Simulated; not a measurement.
# Simulated STM of Ni monolayer on Ta(110), started antiferromagnetic, part 3 of 4

Aim: Tersoff-Hamann images and vacuum spectra of Ni monolayer on Ta(110), started antiferromagnetic.

Plane-wave DFT, PBE, built-in PAW (the session's first sound run).

So far, work function, upper face (eV): step 2 (relaxation) 4.06.

### 3. Band densities for the images (continued)

Level of this step: plane-wave DFT, PBE, built-in PAW; Tersoff-Hamann images.

States from -0.4 to 0 eV. Table of planar mean of the window's density by height over the top atom:

```
height over the top atom (Å)  planar mean of the window's density (e/Å³)
                        1.50                                     0.00290
                        1.75                                     0.00172
                        2.00                                      1.0e-3
                        2.25                                      5.7e-4
                        2.50                                      3.3e-4
                        2.75                                      1.8e-4
                        3.00                                      1.0e-4
                        3.25                                      5.8e-5
                        3.50                                      3.3e-5
                        3.75                                      1.8e-5
                        4.00                                      1.0e-5
                        4.25                                      5.6e-6
                        4.50                                      3.1e-6
                        4.75                                      1.7e-6
                        5.00                                      9.3e-7
                        5.25                                      5.1e-7
                        5.50                                      2.8e-7
                        5.75                                      1.6e-7
                        6.00                                      8.7e-8
                        6.25                                      4.8e-8
                        6.50                                      2.7e-8
                        6.75                                      1.5e-8
                        7.00                                      8.5e-9
```

Projected DOS per atom over height of the atomic layer and energy from the Fermi level. Layers: Ta2 Ta2 Ta2 Ta2 Ni2 from below.

Values in states/eV, 22 rows by 5 columns, each cell a mean:
```
1.63 1.35 1.18 1.60 0.37
1.18 1.04 1.05 1.35 0.27
1.03 0.99 0.96 1.13 0.23
1.15 0.92 0.86 1.01 0.26
0.88 0.53 0.43 0.48 0.11
1.04 0.44 0.36 0.47 0.14
0.71 0.43 0.33 0.59 0.25
0.69 0.40 0.50 1.26 0.78
1.03 0.57 0.66 0.80 0.55
1.42 0.98 1.01 1.06 0.89
2.05 1.31 1.33 1.40 1.96
1.82 1.24 1.41 0.78 2.75
1.68 1.67 1.65 0.59 4.36
1.27 1.43 1.39 0.75 4.60
0.64 0.55 0.90 1.17 3.97
0.50 0.52 0.51 0.93 2.17
0.93 1.14 0.85 0.97 1.09
0.84 1.01 0.83 1.43 1.07
0.55 0.80 0.67 1.03 0.59
0.44 0.61 0.68 0.83 0.41
0.31 0.44 0.53 0.64 0.23
0.21 0.21 0.28 0.30 0.14
```
Columns: height of the atomic layer (Å) from 8.5 to 17.4 (not evenly spaced); rows upwards: energy from the Fermi level (eV) from -4.97 to 3.92.

Band density in the ca plane at fractional y = 0.000, with atoms of Ta and Ni within 0.2 Å of it.

Ten steps, logarithmic in the rise over the least value, from '0' (0.00 × 1e-2 Å⁻³) to '9' (9.04 × 1e-2 Å⁻³), each cell a mean:
```
43332111223333333211101688631000000000000000
54222112221134312122210233311000000000000000
43111122211123211123321111100000000000000000
32111133211222221124420000000000000000000000
22223243232222222224421000000000000000000000
22234433553221223433453100000000000000000000
22234333443221223323342100000000000000000000
22122144222222222124420000000000000000000000
32111133211122211123320000000000000000000000
43111122211133211122210122210000000000000000
54222112222234322212111466421000000000000000
33433111223443343211101799631000000000000000
```
Columns run along c (16.0 Å, from fractional 0.33 to 0.94 of the cell), rows up along a (4.7 Å). Atoms in or near the plane, at fractional coordinates: Ta at (0.33, 0.00), Ta at (0.42, 0.50), Ta at (0.51, 0.00), Ta at (0.60, 0.50), Ni at (0.67, 0.00).

Band density in the ca plane at fractional y = 0.000, with atoms of Ta and Ni within 0.2 Å of it.

Ten steps, logarithmic in the rise over the least value, from '0' (0.0 Å⁻³) to '9' (1.3 Å⁻³), each cell a mean:
```
33322111222233322221101688521000000000000000
33211112221123211122110243310000000000000000
22111112221122211122210111100000000000000000
21111122212222111123310000000000000000000000
11112233222221122223321100000000000000000000
11122332332221223332343110000000000000000000
11112333222221222323332100000000000000000000
21111232222222122124311000000000000000000000
21111122211222211123210010000000000000000000
32111112221123211122210122110000000000000000
33221112222223321122101466421000000000000000
33332111222332332221101799631000000000000000
```
Columns run along c (16.0 Å, from fractional 0.33 to 0.94 of the cell), rows up along a (4.7 Å). Atoms in or near the plane, at fractional coordinates: Ta at (0.33, 0.00), Ta at (0.42, 0.50), Ta at (0.51, 0.00), Ta at (0.60, 0.50), Ni at (0.67, 0.00).

Band density in the ca plane at fractional y = 0.000, with atoms of Ta and Ni within 0.2 Å of it.

Values in units of 1e0 Å⁻³, 7 rows by 16 columns, each cell a mean:
```
0.2 0.1 0.1 0.1 0.1 0.1 0.1 0.0 0.9 1.5 0.0 0.0 0.0 0.0 0.0 0.0
0.1 0.0 0.1 0.1 0.1 0.1 0.1 0.1 0.1 0.1 0.0 0.0 0.0 0.0 0.0 0.0
0.1 0.1 0.1 0.1 0.1 0.1 0.1 0.1 0.0 0.0 0.0 0.0 0.0 0.0 0.0 0.0
0.1 0.1 0.1 0.1 0.1 0.1 0.1 0.1 0.0 0.0 0.0 0.0 0.0 0.0 0.0 0.0
0.1 0.0 0.1 0.1 0.1 0.1 0.1 0.1 0.0 0.0 0.0 0.0 0.0 0.0 0.0 0.0
0.1 0.1 0.1 0.1 0.1 0.1 0.1 0.0 0.1 0.2 0.0 0.0 0.0 0.0 0.0 0.0
0.2 0.1 0.1 0.1 0.1 0.1 0.1 0.0 1.5 2.6 0.0 0.0 0.0 0.0 0.0 0.0
```
Columns run along c (16.0 Å, from fractional 0.33 to 0.94 of the cell), rows up along a (4.7 Å). Atoms in or near the plane, at fractional coordinates: Ta at (0.33, 0.00), Ta at (0.42, 0.50), Ta at (0.51, 0.00), Ta at (0.60, 0.50), Ni at (0.67, 0.00).

By hand: a state at energy E under a flat barrier decays with κ = 0.512 √(barrier in eV) Å⁻¹. For the window at +0.05 V the mean barrier is 4.06 − (+0.03) = 4.04 eV, so κ = 1.03 Å⁻¹ for states at the zone centre; the fit gives 1.14 Å⁻¹. It is larger, as for states with momentum along the surface, which decay faster.

Over the biases and setpoints the corrugation runs from 0.0024 to 0.11 Å.

### 4. Another functional: hamiltonian.xc = "r2scan"

This step: plane-wave DFT, r2SCAN, built-in PAW; Tersoff-Hamann images, but for the change named below.

The geometry is kept and the functional is r2SCAN; other changes against the main runs: but for the change named below files and cutoff 420 → 500.

Input file input.yaml:

```yaml
crystal:
  lattice:
    - [4.6810468915, 0.0, 0.0]
    - [0.0, 3.31, 0.0]
    - [0.0, 0.0, 25.9821029176]
  atoms:
    - { symbol: Ta, position: [0.0, 0.0, 0.3271482692] }
    - { symbol: Ta, position: [0.5, 0.5, 0.3271482692] }
    - { symbol: Ta, position: [0.0, 0.5, 0.4172304097] }
    - { symbol: Ta, position: [0.5, 0.0, 0.4172304097] }
    - { symbol: Ta, position: [0.0, 0.0, 0.5070403834] }
    - { symbol: Ta, position: [0.5, 0.5, 0.5070403276] }
    - { symbol: Ta, position: [0.0, 0.5, 0.5973593137] }
    - { symbol: Ta, position: [0.5, 0.0, 0.5973592461] }
    - { symbol: Ni, position: [0.0, 0.0, 0.6685719263], spin: 3.0 }
    - { symbol: Ni, position: [0.5, 0.5, 0.6685719243], spin: -3.0 }
magnetization:
  spin_polarized: true
kpoints:
  mp_grid: { grid: [14, 18, 1] }
hamiltonian:
  xc: r2scan
scf:
  occupations: { method: fermi_dirac, width: 0.05 }
  convergence: { dr2_threshold: 1.0e-09 }
  n_extra_bands: 22
efield:
  axis: 3
  dipole_correction: true
  ramp_position: 0.97
  ramp_width: 0.06
output:
  band_densities: [{ e_range: [-0.4, 0] }, { e_range: [0, 0.4] }]
  write_potential: true
  write_density: true
  volumetric_format: npy
```

Launch:

```
dft run input.yaml --threads 4 --pin off --max-ram 12288MiB --backend cpu --events-out ev --progress --plain --runs-dir out
```

Numbers of over 12 decimals in the logs are rounded to 6 here.

The log of the run:

```text
[...]
Crystal: 10 atoms, lattice volume = 402.574 Å³
Basis set: ecut = 500 eV, 10211 PW (Γ), exchange–correlation on 144×100×768 points (64 copies of the dense FFT grid, shifted against one another)
Bands: 92, of which v1, the nominal top of the filled ones, is band 70 counted from 1 (69 counted from 0)
Symmetry: 4 space group operations
k-points: 80 of 252
[...]
Starting moments: Σ|m| = 6 μB on 2 of 10 sites
[...]
SCF iter   1: F=—  HF=-91241.881146 eV  |F-HF|=—  |Δ(HF+E_count)|=         —  Δρ=2.31e-2 (↑2.31e-2 ↓2.31e-2)  dr2=9.81e1  dr2_τ=1.01e-1  dr2_m=5.05e-1  M=-0.000 μB ∫|m|=3.443 μB  β_m=0.30  ethr=3.10e-3  p=-0.000 e·Å  D=-1.38e-7 V/Å  ΔV_dip=0.00 eV  dr2_dipole=3.35e0  V_vac-E_F(+/−)=7.63/7.63 eV  ⟨swp⟩=8.3  Hψ=65943  notcnv=0  defer=309
[...]
SCF iter  25: F=-91240.650652 eV  HF=-91240.650652 eV  |F-HF|=1.60e-10  |Δ(HF+E_count)|=  5.68e-10  Δρ=6.23e-8 (↑3.45e-8 ↓6.23e-8)  dr2=7.27e-11  dr2_τ=1.55e-13  dr2_m=1.86e-12  M=0.000 μB ∫|m|=0.000 μB  ethr=1.00e-12  p=0.077 e·Å  D=3.45e-2 V/Å  ΔV_dip=-0.90 eV  dr2_dipole=2.95e-11  V_vac-E_F(+/−)=4.00/4.90 eV  ⟨swp⟩=2.0  Hψ=32153  notcnv=0
SCF 1 converged in 25 iterations: F = -91240.650652 eV  dr2 = 7.27e-11
[...]
SCF converged after 25 iterations
Stability not told: the check came to no verdict; the value that it reports is 1.2e-1 (residual 1.1e-6): no lower mode is shown, and none is ruled out
an eigenvalue changed by more than its tolerance at an iteration that met the thresholds in force, so the SCF went on 1 time: the last check found none over its tolerance
Magnetization: 0.0000 μB (70.0000 up, 70.0000 down)
Absolute magnetization: 0.0000 μB (∫|ρ↑−ρ↓|, with the PAW one-centre terms)
[...]
Per-site moments (μB) at R_I (Å): [(-1.3259666560241367e-6, 1.182449), (1.5115686381505898e-6, 1.182449), (5.107042752855874e-10, 1.180069), (3.599212374211389e-7, 1.180068), (-4.8285840566100324e-8, 1.180069), (5.406469076223792e-8, 1.180068), (8.582183537528545e-7, 1.024003), (7.292064156166151e-7, 1.024003), (4.670685525962331e-6, 1.024003), (9.702423078265458e-6, 1.024003)]
Free energy (F): -91240.650652 eV
[...]
Internal energy: -91240.552881 eV  (E = F + TS)
E sigma→0 (E₀):  -91240.601766 eV
Entropy (-TS):   -0.097771 eV (-9.777 meV/atom)
Fermi energy:    5.130563 eV
Dipole field:    D = 0.034505 V/Å  (p = 0.076766 e·Å, saw-weighted, corrected)
Work function:   Φ+ = 4.0046 eV   Φ− = 4.9011 eV
[...]
--- Band table (eV; the first three rows and the last of 160) ---
  k-point 0 ↑: bands = [... 66 lower, 4.9072, 5.4069, 5.6212, 5.6585, 5.7257, 5.8158, 5.9833, 6.4264, ... 18 higher]
  k-point 1 ↑: bands = [... 66 lower, 4.8962, 5.3255, 5.5006, 5.6055, 5.6861, 5.8503, 5.9306, 6.4265, ... 18 higher]
  k-point 2 ↑: bands = [... 66 lower, 4.8663, 5.1293, 5.1575, 5.5627, 5.5653, 5.8312, 5.9424, 6.3768, ... 18 higher]
  k-point 79 ↓: bands = [... 66 lower, 4.8314, 4.8314, 5.1552, 5.1552, 5.6807, 5.6807, 5.9994, 5.9994, ... 18 higher]
--- Band densities, each state counted as filled ---
  window                                       electrons  max residual (eV)  cut levels
  e_range: [-0.4, 0]                 2.825397 + 2.825397             2.3e-6           0
  e_range: [0, 0.4]                  1.940476 + 1.940476             4.2e-6           0
```

Elapsed: 42 min, on 4 threads of Arm Neoverse V2, shared host; peak memory 7.5 GiB.

This step gave:

```
energy at zero smearing        : -91240.6018 eV
work function, upper face      : 4.005 eV
work function, lower face      : 4.901 eV
dipole along the normal        : 0.07677 e·Å
decay constant at -0.4 V       : 1.198 Å⁻¹
decay constant at +0.4 V       : 1.102 Å⁻¹
step between the vacuum levels : -0.8965 eV
```

Tip height over the top atom over a1 and a2. Constant current at the density 9.748e-05 e/Å^3, sample bias -0.4 V.

Ten even steps from '_' (2.965 Å) to '@' (3.048 Å):
```
@@@@##**--::______________::--**##@@
@@@@##++--::..__________..::--++##@@
%%%%##++--::..............::--++##%%
####**==--::::::::::::::::::--==**##
****++==--::::----------::::--==++**
++++==----::--==========--::----==++
====----::----++++**++++----::----==
----::::::--==****##****==--::::::--
::......::--++**##%%##**++--::......
........::--++##%%@@%%##++--::......
______..::--++##@@@@@@##++--::..____
________::--**%%@@@@@@%%**--::______
________::--**%%@@@@@@%%**--::______
______..::--++##@@@@@@##++--::..____
........::--++##%%@@%%##++--::......
::......::--++**##%%##**++--::......
----::::::--==****##****==--::::::--
====----::----++++**++++----::----==
++++==----::--==========--::----==++
****++==--::::----------::::--==++**
####**==--::::::::::::::::::--==**##
%%%%##++--::..............::--++##%%
@@@@##++--::..__________..::--++##@@
@@@@##**--::______________::--**##@@
@@@@%%**--::______________::--**%%@@
```
Columns: a1 from 0 to 0.944; rows upwards: a2 from 0 to 0.96.

Tip height over the top atom over a1 and a2. Constant current at the density 9.748e-05 e/Å^3, sample bias -0.4 V, tip polarisation 0.4 along the up spin.

Ten even steps from '_' (2.965 Å) to '@' (3.048 Å):
```
@@@@##**--::______________::--**##@@
@@@@##++--::..__________..::--++##@@
%%%%##++--::..............::--++##%%
####**==--::::::::::::::::::--==**##
****++==--::::----------::::--==++**
++++==----::--==========--::----==++
====----::----++++**++++----::----==
----::::::--==****##****==--::::::--
::......::--++**##%%##**++--::......
........::--++##%%@@%%##++--::......
______..::--++##@@@@@@##++--::..____
________::--**%%@@@@@@%%**--::______
________::--**%%@@@@@@%%**--::______
______..::--++##@@@@@@##++--::..____
........::--++##%%@@%%##++--::......
::......::--++**##%%##**++--::......
----::::::--==****##****==--::::::--
====----::----++++**++++----::----==
++++==----::--==========--::----==++
****++==--::::----------::::--==++**
####**==--::::::::::::::::::--==**##
%%%%##++--::..............::--++##%%
@@@@##++--::..__________..::--++##@@
@@@@##**--::______________::--**##@@
@@@@%%**--::______________::--**%%@@
```
Columns: a1 from 0 to 0.944; rows upwards: a2 from 0 to 0.96.

Tip height over the top atom over a1 and a2. Constant current at the density 8.882e-05 e/Å^3, sample bias +0.4 V.

Ten even steps from '0' (2.990 Å) to '9' (3.005 Å):
```
999987521012578999
899987531013578999
788987631113678988
777887643234678877
667787653335678776
566787765456778766
446778776667787764
334678877777887643
123678887778887632
113578998889987531
012578999999987521
012478999999987421
012478999999987421
012578999999987521
113578998889987531
123678887778887632
334678877777887643
446778776667787764
566787765456778766
667787653335678776
777887643234678877
788987631113678988
899987531013578999
999987521012578999
999987420002478999
```
Columns: a1 from 0 to 0.944; rows upwards: a2 from 0 to 0.96.

Tip height over the top atom over a1 and a2. Constant current at the density 8.882e-05 e/Å^3, sample bias +0.4 V, tip polarisation 0.4 along the up spin.

Ten even steps from '0' (2.990 Å) to '9' (3.005 Å):
```
999987521012578999
899987531013578999
788987631113678988
777887643234678877
667787653335678776
566787765456778766
446778776667787764
334678877777887643
123678887778887632
113578998889987531
012578999999987521
012478999999987421
012478999999987421
012578999999987521
113578998889987531
123678887778887632
334678877777887643
446778776667787764
566787765456778766
667787653335678776
777887643234678877
788987631113678988
899987531013578999
999987521012578999
999987420002478999
```
Columns: a1 from 0 to 0.944; rows upwards: a2 from 0 to 0.96.

The work function comes to 4.00 eV, -0.06 eV from the first level.

(Continued in part 4 of 4.)

[Logs are printed without paths, hosts, clocks, repeated set-up lines and the standing remarks that a program may print on its own settings, such as how far it seeks lower states.]

[Hosts, paths, dates, database ids (printed as entryN), source tags and the programs' standing remarks are cut or masked in the printed files.]
